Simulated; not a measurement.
Computed results, one entry a study.

## SrIn2Sb2: relaxing a made-up structure

The structure is trigonal, space group P-3m1 (No. 164). The conventional cell has a = 5.346 Å, b = 5.346 Å, c = 6.565 Å, α = 90.00°, β = 90.00°, γ = 120.00°. Nearest to Sb lie 4 In at 2.96 to 3.12 Å and 3 Sr at 3.47 Å. Nearest to In lie 5 Sb at 2.96 to 3.61 Å and 3 Sr at 3.69 Å. Sr has 6 Sb at 3.47 Å and 6 In at 3.69 Å nearest. Farther neighbours are not listed.

- method: DFT, PBE, plane-wave PAW, files of the set soft_1, scalar-relativistic, no spin, cell and ions relaxed at zero pressure; PAW set soft_1 (and 1 further level or step)
- program: unnamed code
- settings of one run: cutoff 420 eV, 6×6×3 k-mesh, Fermi-Dirac occupations, smearing width 0.05 eV, PAW set soft 1
- cost: 2 runs, 30 s in all on 4 threads of Intel Xeon Platinum 8488C (Sapphire Rapids), shared host (the runs of this entry)
- notes: Bands cross the Fermi level, so it is a metal or semimetal at this level. Spin-orbit coupling is left out, which can matter for elements this heavy.
- space group, relaxed: P-3m1
- conventional cell: a = 5.346, b = 5.346, c = 6.565 Å; α = 90.0°, β = 90.0°, γ = 120.0°
- volume per atom: 32.49 Å³ (guess 39.80)

SrIn2Sb2 relaxes to P-3m1 with a = 5.346, b = 5.346 and c = 6.565 Å. The guessed volume was 22 % too large.

[Hosts, paths, dates, database ids (printed as entryN), source tags and the programs' standing remarks are cut or masked in the printed files.]
